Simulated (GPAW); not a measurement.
Computed results, one entry a study.

```xyz
3
Lattice="3.713 0.000 0.000 -1.857 3.216 0.000 0.000 0.000 16.776" Properties=species:S:1:pos:R:3 subject="Work function of 1T-MnCl2 monolayer at several levels" method="GPAW, PAW setups; slab in vacuum (and 2 further levels or steps)" program="GPAW 26.7.0" settings_of_one_run="mode pw, cutoff 400 eV, PBE, k mesh (9, 9), fermi-dirac smearing, smearing width 0.05 eV, nbands 160, dipole on, probe 4.8 Å, vac 7 Å, collinear spin, starting moments 0 4 0 μB" cost="10 runs, 33 min in all on 1 thread of Arm Neoverse V1, shared host (the runs of this entry)" notes="Work functions of a gapped slab move with the place of the Fermi level in the gap; over the runs without a planted fault the highest filled level on the mesh lies 6.25 (revPBE) to 6.70 eV (vdW-DF2) under the upper vacuum level. One magnetic start was tried; another order may lie lower. The layer’s cell and atoms come from the relaxation; spin-orbit coupling and temperature are left out." work_function_both_faces_fermi_level_placed_in_the_gap_by_the_smearing="5.40 eV" ionisation_energy_from_the_upper_face_highest_filled_level_on_the_mesh="6.31 eV" electron_affinity_from_the_upper_face_lowest_empty_kohn_sham_level_on_the_mesh="4.50 eV" dipole_along_the_normal="-1.8e-4 e Å"
Cl    1.857    1.072    7.000
Mn    0.000    0.000    8.388
Cl    0.000    2.144    9.776
```

[Logs are printed without paths, hosts, clocks, repeated set-up lines and the standing remarks that a program may print on its own settings, such as how far it seeks lower states.]

[Hosts, paths, dates, database ids (printed as entryN), source tags and the programs' standing remarks are cut or masked in the printed files.]
